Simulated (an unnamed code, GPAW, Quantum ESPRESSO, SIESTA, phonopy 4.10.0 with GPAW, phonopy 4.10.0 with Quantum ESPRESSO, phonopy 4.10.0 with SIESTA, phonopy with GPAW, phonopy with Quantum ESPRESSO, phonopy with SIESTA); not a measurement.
**BaOs (Pm-3m): zone-centre modes from displaced atoms**

Wanted: relaxed cell and Γ modes of BaOs (Pm-3m), from more than one program.

Method: DFT LDA, plane waves, GBRV ultrasoft pseudopotentials (first level), in Quantum ESPRESSO 7.5.

Most raw output is cut from this account.

The structure was built from a prototype and need not be the compound's stable phase.

## 1. Starting point

Symmetry: Pm-3m, No. 221, cubic system. Conventional cell: a = 4.184 Å, b = 4.184 Å, c = 4.184 Å, α = 90.00°, β = 90.00°, γ = 90.00°. Nearest to Ba lie 8 Os at 3.62 Å. Nearest to Os lie 8 Ba at 3.62 Å. Farther neighbours are not listed.

## 2. A first look

A cheap run with smearing and empty bands tells whether the crystal has a gap, which sets the smearing width and the k meshes later on.

This step: DFT LDA, scalar-relativistic, plane waves, PAW; PAW set soft_1 (unnamed code).

File input.yaml:

```yaml
crystal:
  lattice:
    - [4.18400949, 0.0, 0.0]
    - [0.0, 4.18400949, 0.0]
    - [0.0, 0.0, 4.18400949]
  atoms:
    - { symbol: Ba, position: [0.0, 0.0, 0.0] }
    - { symbol: Os, position: [0.5, 0.5, 0.5] }
kpoints:
  mp_grid: { grid: [4, 4, 4] }
hamiltonian:
  xc: lda
  pseudopotentials: { kind: paw, paw: { folder: soft_1 }, xc_functional: pbe }
scf:
  occupations: { method: gaussian, width: 0.1 }
output:
  forces: true
  stress: true
  eigenvalues: true
```

Command:

```console
dft run input.yaml --threads 4 --pin off --max-ram 9216MiB --backend cpu --events-out ev --progress --plain --runs-dir out
```

Wall time 0.73 s (4 threads of Arm Neoverse N1, shared host); peak memory 0.32 GiB; 2 s of CPU time.

Worked out from the results:

* pressure: -11.88 GPa
* volume per atom: 36.62 Å³
* gap on the k-mesh: 0 eV

No gap opens on this mesh, so smearing is kept; the start stands at -12 GPa.

## 3. The level's own cell, Quantum ESPRESSO LDA

A level has its own equilibrium cell, which is sought here; levels that aren't relaxed below take the first one's cell. Plane waves with GBRV ultrasoft potentials: the basis doesn't move with the atoms and converges with the cutoff.

This step: DFT LDA, plane waves, GBRV ultrasoft pseudopotentials (Quantum ESPRESSO 7.5).

File relax.py:

```python
import os
import numpy as np
from ase.io import read, write
from ase.calculators.espresso import Espresso, EspressoProfile
from ase.constraints import FixSymmetry
from ase.optimize import BFGS
from ase.filters import FrechetCellFilter

def calculator(label):
    return Espresso(profile=EspressoProfile(command='mpirun -n 4 pw.x -nk 4', pseudo_dir=os.path.abspath('pseudo')), directory=label,
                    pseudopotentials={'Ba': 'Ba.upf', 'Os': 'Os.upf'}, kpts=(10, 10, 10),
                    input_data=dict(ecutwfc=54.0, ecutrho=324.0, occupations='smearing', smearing='fd', degauss=0.00735, conv_thr=1e-10,
                                    mixing_beta=0.7, electron_maxstep=200, tprnfor=True, tstress=True, disk_io='none'))

atoms = read('POSCAR')
atoms.set_constraint(FixSymmetry(atoms, symprec=1e-3))
atoms.calc = calculator('relax')
opt = BFGS(FrechetCellFilter(atoms), trajectory='relax.traj')
if not opt.run(fmax=0.002, steps=80):
    raise RuntimeError('relaxation not converged')
print('cell', atoms.cell.cellpar().round(4), 'volume per atom', round(atoms.get_volume() / len(atoms), 4))
```

File POSCAR:

```
Ba Os
 1.0000000000000000
     4.1840094900000002    0.0000000000000000    0.0000000000000000
     0.0000000000000000    4.1840094900000002    0.0000000000000000
     0.0000000000000000    0.0000000000000000    4.1840094900000002
 Ba  Os 
   1   1
Direct
  0.0000000000000000  0.0000000000000000  0.0000000000000000
  0.5000000000000000  0.5000000000000000  0.5000000000000000
```

Command:

```console
python relax.py
```

Relaxation path:

```csv
step,energy less that of the first step (eV),volume (Å³)
1,0.0000,73.24
2,-0.2687,69.34
3,-1.2511,51.37
4,-1.2777,45.39
5,-1.3034,47.87
6,-1.3036,47.63
7,-1.3036,47.62
```

```csv
cell as run,before,after,change
a (Å),4.184,3.625,-13.4 %
b (Å),4.184,3.625,-13.4 %
c (Å),4.184,3.625,-13.4 %
volume (Å³/atom),36.62,23.81,-35.0 %
```

The relaxed structure:

```
CELL_PARAMETERS angstrom
3.62451 0.00000 0.00000
0.00000 3.62451 0.00000
0.00000 0.00000 3.62451
ATOMIC_POSITIONS crystal
Ba 0.00000 0.00000 0.00000
Os 0.50000 0.50000 0.50000
```

Numbers from this step:

* volume per atom: 23.81 Å³

The cutoff is raised for this step, since the stress converges more slowly than the forces and a low one would shrink the cell.

## 4. Forces on displaced atoms, Quantum ESPRESSO LDA (own cell)

At the zone centre all cells move alike, so single atoms of the unit cell are moved, by 0.02 Å along the few directions that symmetry leaves unlike.

File forces.py:

```python
import os
import numpy as np
from ase.io import read, write
from ase.calculators.espresso import Espresso, EspressoProfile
from glob import glob

def calculator(label):
    return Espresso(profile=EspressoProfile(command='mpirun -n 4 pw.x -nk 4', pseudo_dir=os.path.abspath('pseudo')), directory=label,
                    pseudopotentials={'Ba': 'Ba.upf', 'Os': 'Os.upf'}, kpts=(10, 10, 10),
                    input_data=dict(ecutwfc=40.0, ecutrho=240.0, occupations='smearing', smearing='fd', degauss=0.00735, conv_thr=1e-10,
                                    mixing_beta=0.7, electron_maxstep=200, tprnfor=True, tstress=False, disk_io='none'))

forces = []
for name in sorted(glob('POSCAR-*')):
    atoms = read(name, format='vasp')
    atoms.calc = calculator(name.replace('POSCAR', 'disp'))
    forces.append(atoms.get_forces())
    print(name, 'energy', round(atoms.get_potential_energy(), 6), 'eV  largest force', round(float(abs(forces[-1]).max()), 5), 'eV/A', flush=True)
np.save('forces.npy', np.array(forces))
```

File POSCAR:

```
Ba Os
 1.0000000000000000
     3.6245121999999990    0.0000000000000000    0.0000000000000000
     0.0000000000000000    3.6245121999999990    0.0000000000000000
     0.0000000000000000    0.0000000000000000    3.6245121999999990
 Ba  Os 
   1   1
Direct
  0.0000000000000000  0.0000000000000000  0.0000000000000000
  0.5000000000000000  0.5000000000000000  0.5000000000000000
```

File displace.py:

```python
import phonopy
from phonopy.interface.calculator import read_crystal_structure, write_supercells_with_displacements

cell, info = read_crystal_structure('POSCAR', interface_mode='vasp')
ph = phonopy.Phonopy(cell, supercell_matrix=[1, 1, 1], primitive_matrix='P')
ph.generate_displacements(distance=0.02)
write_supercells_with_displacements('vasp', ph.supercell, ph.supercells_with_displacements)
ph.save('phonopy_disp.yaml')
print(len(ph.supercells_with_displacements), 'displaced supercells of', len(ph.supercell), 'atoms')
```

Command:

```console
python displace.py
python forces.py
```

The largest force component is 0.081 eV/Å. The forces are taken at 40 Ry, well under the cutoff of the relaxation, so they carry a larger basis error.

## 5. Force constants by phonopy, Quantum ESPRESSO LDA (own cell)

Forces over shifts give the constants, symmetry fills in the rest, and the drift of the forces is removed so that the acoustic modes vanish at Γ.

File phonons.py:

```python
import numpy as np
import phonopy

ph = phonopy.load('phonopy_disp.yaml', produce_fc=False, is_nac=False)
f = np.load('forces.npy')
ph.forces = f - f.mean(axis=1, keepdims=True)
ph.produce_force_constants()
ph.symmetrize_force_constants()
ph.run_qpoints([[0, 0, 0]])
print('THz', np.round(ph.qpoints.frequencies[0], 3))
ph.set_irreps([0, 0, 0], degeneracy_tolerance=0.05)
ph.show_irreps()
```

Command:

```console
python phonons.py
```

Numbers from this step:

```yaml
highest_optical_zone_centre_mode_no_lo_to_term: 117.5 cm⁻¹
lowest_optical_zone_centre_mode: 117.5 cm⁻¹
```

No LO-TO term; unit eigenvectors of the mass-weighted matrix. The modes at Γ (shares of kinetic energy by element, %):

```csv
mode,frequency (cm⁻¹),symmetry,Ba %,Os %
1,0.0,T1u,42,58
2,0.0,T1u,42,58
3,0.0,T1u,42,58
4,117.5,T1u,58,42
5,117.5,T1u,58,42
6,117.5,T1u,58,42
```

Displacements in mode 6 (117.5 cm⁻¹), the largest set to 1:
```
Ba1  1.00  0.00  0.00
Os2 -0.72  0.00  0.00
```

The lowest optical mode at Γ lies at 118 cm⁻¹.

## 6. The level's own cell, GPAW LDA

A level has its own equilibrium cell, which is sought here; levels that aren't relaxed below take the first one's cell. Plane waves don't move with the atoms and converge with the cutoff; the PAW setups add fixed atomic parts.

This step: DFT LDA, scalar-relativistic, plane waves, GPAW PAW setups (GPAW 26.7.0).

File relax.py:

```python
import os
import numpy as np
from ase.io import read, write
from gpaw import GPAW, PW, FermiDirac
from ase.constraints import FixSymmetry
from ase.optimize import BFGS
from ase.filters import FrechetCellFilter

def calculator(label):
    return GPAW(mode=PW(650), xc='LDA', kpts={'size': (12, 12, 12), 'gamma': True}, occupations=FermiDirac(0.1),
                convergence={'forces': 1e-4, 'density': 1e-7}, maxiter=200, txt=label + '.txt')

atoms = read('POSCAR')
atoms.set_constraint(FixSymmetry(atoms, symprec=1e-3))
atoms.calc = calculator('relax')
opt = BFGS(FrechetCellFilter(atoms), trajectory='relax.traj')
if not opt.run(fmax=0.002, steps=80):
    raise RuntimeError('relaxation not converged')
print('cell', atoms.cell.cellpar().round(4), 'volume per atom', round(atoms.get_volume() / len(atoms), 4))
```

POSCAR is that of step 4.

Command:

```console
mpirun -n 4 gpaw python relax.py
```

Step by step:

```csv
step,energy less that of the first step (eV),volume (Å³)
1,0.0000,47.62
2,-0.0002,47.69
3,-0.0006,47.97
```

```csv
"conventional cell, symmetrised",before,after,change
a (Å),3.625,3.633,+0.2 %
b (Å),3.625,3.633,+0.2 %
c (Å),3.625,3.633,+0.2 %
volume (Å³/atom),23.81,23.98,+0.7 %
```

Final coordinates:

```cif
data_structure
_symmetry_space_group_name_H-M 'P 1'
_symmetry_Int_Tables_number 1
_cell_length_a 3.6334
_cell_length_b 3.6334
_cell_length_c 3.6334
_cell_angle_alpha 90.000
_cell_angle_beta 90.000
_cell_angle_gamma 90.000
_cell_volume 47.97
loop_
_atom_site_label
_atom_site_type_symbol
_atom_site_fract_x
_atom_site_fract_y
_atom_site_fract_z
_atom_site_occupancy
Ba1 Ba 0.00000 0.00000 0.00000 1
Os2 Os 0.50000 0.50000 0.50000 1
```

Numbers from this step:

| Item | Value |
| --- | --- |
| volume per atom | 23.98 Å³ |

Its volume is 0.7 % above that of the first level. The cutoff is raised for this step, since the stress converges more slowly than the forces and a low one would shrink the cell.

## 7. Forces on displaced atoms, GPAW LDA (own cell)

File forces.py:

```python
import os
import numpy as np
from ase.io import read, write
from gpaw import GPAW, PW, FermiDirac
from glob import glob
from ase.parallel import parprint, world

def calculator(label):
    return GPAW(mode=PW(600), xc='LDA', kpts={'size': (12, 12, 12), 'gamma': True}, occupations=FermiDirac(0.1),
                convergence={'forces': 1e-4, 'density': 1e-7}, maxiter=200, txt=label + '.txt')

forces = []
for name in sorted(glob('POSCAR-*')):
    atoms = read(name, format='vasp')
    atoms.calc = calculator(name.replace('POSCAR', 'disp'))
    forces.append(atoms.get_forces())
    parprint(name, 'energy', round(atoms.get_potential_energy(), 6), 'eV  largest force', round(float(abs(forces[-1]).max()), 5), 'eV/A', flush=True)
if world.rank == 0:
    np.save('forces.npy', np.array(forces))
```

File POSCAR:

```
Ba Os
 1.0000000000000000
     3.6334260000000000    0.0000000000000000    0.0000000000000000
     0.0000000000000000    3.6334260000000000    0.0000000000000000
     0.0000000000000000    0.0000000000000000    3.6334260000000000
 Ba  Os 
   1   1
Direct
  0.0000000000000000  0.0000000000000000  0.0000000000000000
  0.5000000000000000  0.5000000000000000  0.5000000000000000
```

displace.py is that of step 4.

Command:

```console
python displace.py
mpirun -n 4 gpaw python forces.py
```

Worked out from the results:

| Quantity | Value |
| --- | --- |
| net force left over, by displaced cell | 0, 0 eV/Å |

The largest force component is 0.084 eV/Å.

## 8. Force constants by phonopy, GPAW LDA (own cell)

phonons.py is that of step 5.

Command:

```console
python phonons.py
```

Worked out from the results:

- highest optical zone-centre mode (no LO-TO term): 119.6 cm⁻¹
- lowest optical zone-centre mode: 119.6 cm⁻¹

No LO-TO term; unit eigenvectors of the mass-weighted matrix. The modes at Γ (shares of kinetic energy by element, %):

```csv
mode,frequency (cm⁻¹),symmetry,Ba %,Os %
1,0.0,T1u,42,58
2,0.0,T1u,42,58
3,0.0,T1u,42,58
4,119.6,T1u,58,42
5,119.6,T1u,58,42
6,119.6,T1u,58,42
```

The highest optical mode goes from 117.5 cm⁻¹ in the first level to 119.6 cm⁻¹, in a cell 0.7 % larger.

## 9. Side by side: Quantum ESPRESSO LDA GBRV ultrasoft 40 (own cell) and GPAW LDA 600 (own cell)

Modes are matched by rank at each shared wavevector, so modes of unlike symmetry can be paired where their order differs.

Worked out from the results:

```
root-mean-square difference : 2.13 cm⁻¹
largest difference          : 2.13 cm⁻¹
```

Mode numbers are those of the first run; the acoustic modes at Γ are left out. Frequencies side by side, by row:

```csv
q (reciprocal lattice),mode,Quantum ESPRESSO LDA GBRV ultrasoft 40 (own cell) (cm⁻¹),GPAW LDA 600 (own cell) (cm⁻¹)
0 0 0,4,117.5,119.6
0 0 0,5,117.5,119.6
0 0 0,6,117.5,119.6
```

The largest difference on the solved modes is 2.1 cm⁻¹, 1.8 % of the first level's highest frequency.

## 10. Forces on displaced atoms, SIESTA LDA DZP

Strictly confined atomic orbitals (DZP) keep the basis small; forces then carry an error of the basis and a ripple from the real-space grid.

This step: DFT LDA, numerical atomic orbitals (DZP), PseudoDojo norm-conserving pseudopotentials converted to PSML (SIESTA 5.4.2).

File forces.py:

```python
import os
import numpy as np
from ase.io import read, write
from ase.units import Rydberg
from ase.calculators.siesta import Siesta
from ase.calculators.siesta.parameters import Species
from glob import glob

def calculator(label):
    return Siesta(label='siesta', directory=label, command='mpirun -n 4 siesta < PREFIX.fdf > PREFIX.out', xc='PW92', basis_set='DZP',
                  energy_shift=0.02 * Rydberg, mesh_cutoff=800 * Rydberg, spin='non-polarized', pseudo_path=os.path.abspath('pseudo'), symlink_pseudos=True,
                  species=[Species(symbol=e, basis_set='DZP', pseudopotential=e + '.psml') for e in ['Ba', 'Os']],
                  fdf_arguments={'kgrid.MonkhorstPack': ['12 0 0 0.0', '0 12 0 0.0', '0 0 12 0.0'], 'SCF.DM.Tolerance': 1e-6, 'MaxSCFIterations': 200, 'SCF.MustConverge': True,
                                 'ElectronicTemperature': '0.1 eV', 'SCF.Mixer.Weight': 0.2, 'SCF.Mixer.History': 8, 'Diag.ParallelOverK': True,
                                 'Grid.CellSampling': ['0.5 0.5 0.0', '0.5 0.0 0.5', '0.0 0.5 0.5']})

forces = []
for name in sorted(glob('POSCAR-*')):
    atoms = read(name, format='vasp')
    atoms.calc = calculator(name.replace('POSCAR', 'disp'))
    forces.append(atoms.get_forces())
    print(name, 'energy', round(atoms.get_potential_energy(), 6), 'eV  largest force', round(float(abs(forces[-1]).max()), 5), 'eV/A', flush=True)
np.save('forces.npy', np.array(forces))
```

File POSCAR:

```
Ba Os
 1.0000000000000000
     3.6245121999999990    0.0000000000000000    0.0000000000000000
     0.0000000000000000    3.6245121999999990    0.0000000000000000
     0.0000000000000000    0.0000000000000000    3.6245121999999990
 Ba  Os 
   1   1
Direct
  0.0000000000000000  0.0000000000000000  0.0000000000000000
  0.5000000000000000  0.5000000000000000  0.5000000000000000
```

displace.py is that of step 7.

Command:

```console
python displace.py
python forces.py
```

Worked out from the results:

```
net force left over, by displaced cell : 4.00e-4, 7.70e-4 eV/Å
```

The largest force component is 0.17 eV/Å.

## 11. Force constants by phonopy, SIESTA LDA DZP

phonons.py is that of step 8.

Command:

```console
python phonons.py
```

Numbers from this step:

| Item | Value |
| --- | --- |
| highest optical zone-centre mode (no LO-TO term) | 169.4 cm⁻¹ |
| lowest optical zone-centre mode | 169.4 cm⁻¹ |

No LO-TO term; unit eigenvectors of the mass-weighted matrix. Modes at Γ, with each element's share of the kinetic energy:

```csv
mode,frequency (cm⁻¹),symmetry,Ba %,Os %
1,0.0,T1u,42,58
2,0.0,T1u,42,58
3,0.0,T1u,42,58
4,169.4,T1u,58,42
5,169.4,T1u,58,42
6,169.4,T1u,58,42
```

The highest optical mode goes from 118 cm⁻¹ in the first level to 169 cm⁻¹ in the same cell.

## 12. The two compared: Quantum ESPRESSO LDA GBRV ultrasoft 40 (own cell) and SIESTA LDA DZP

Worked out from the results:

```yaml
root_mean_square_difference: 51.92 cm⁻¹
largest_difference: 51.92 cm⁻¹
```

Optical modes, paired by symmetry label. Frequencies side by side, by row:

```csv
q (reciprocal lattice),mode,Quantum ESPRESSO LDA GBRV ultrasoft 40 (own cell) (cm⁻¹),SIESTA LDA DZP (cm⁻¹)
0 0 0,4,117.5,169.4
0 0 0,5,117.5,169.4
0 0 0,6,117.5,169.4
```

The largest difference on the solved modes is 51.9 cm⁻¹, 44 % of the first level's highest frequency, on a mode that goes from 118 to 169 cm⁻¹. With one functional a miss of this size is no scatter between programs: it points to the atomic-orbital basis or the pseudopotentials of the second run.

## 13. The ladder

Results are set side by side.

Optical modes at the zone centre, no LO-TO term. Levels:

```csv
level,volume (Å³/atom),highest (cm⁻¹),median (cm⁻¹),lowest optical (cm⁻¹),imaginary modes
Quantum ESPRESSO LDA GBRV ultrasoft 40 (own cell),23.81,117.5,117.5,117.5,0
GPAW LDA 600 (own cell),23.98,119.6,119.6,119.6,0
SIESTA LDA DZP,23.81,169.4,169.4,169.4,0
```

The highest mode spans 117.5 to 169.4 cm⁻¹ over the rows.

## 14. Outcome

| Quantity | Value |
| --- | --- |
| space group after relaxation | Pm-3m |
| highest and lowest optical mode, Quantum ESPRESSO LDA GBRV ultrasoft 40 (own cell) | 118 and 118 cm⁻¹ |
| highest and lowest optical mode, GPAW LDA 600 (own cell) | 120 and 120 cm⁻¹ |
| highest and lowest optical mode, SIESTA LDA DZP | 169 and 169 cm⁻¹ |
| highest optical zone-centre mode (no LO-TO term) (first level) | 117.5 cm⁻¹ |

With Quantum ESPRESSO LDA the optical modes of BaOs at the zone centre lie at 118 cm⁻¹, so it is stable at Γ. In the first level's cell, SIESTA LDA DZP misses Quantum ESPRESSO LDA GBRV ultrasoft 40 by 44 % of its highest frequency (root mean square). Each in its own relaxed cell, GPAW LDA 600 misses Quantum ESPRESSO LDA GBRV ultrasoft 40 by 1.8 % of its highest frequency (root mean square). GPAW LDA 600 (own cell) and SIESTA LDA DZP stand 42 % apart by the same measure. The levels ran on unlike k meshes (10×10×10 and 12×12×12), which enters the differences in a metal. Where modes are paired by rank, a crossing of modes can hide larger changes than these shares show. No row of the table has an imaginary mode at the zone centre; other wavevectors were not solved. These are harmonic frequencies at zero temperature: anharmonic shifts and linewidths and thermal expansion are left out. Spin-orbit coupling is left out, which can matter for the heavy elements here. In a metal the frequencies hang on the k mesh and the smearing, most of all near Kohn anomalies. The unnamed code's run uses PAW files made for PBE under another functional. The structure is a hypothetical one, built on a prototype. The electrons are smeared by 0.1 eV in the forces, which acts like an electron temperature; in a metal or semimetal, modes can move by several per cent with it and with the k mesh.

[Host names and launcher messages were left out of these logs when they were recorded.]

[Logs are printed without paths, hosts, clocks, repeated set-up lines and the standing remarks that a program may print on its own settings, such as how far it seeks lower states.]

[Hosts, paths, dates, database ids (printed as entryN), source tags and the programs' standing remarks are cut or masked in the printed files.]
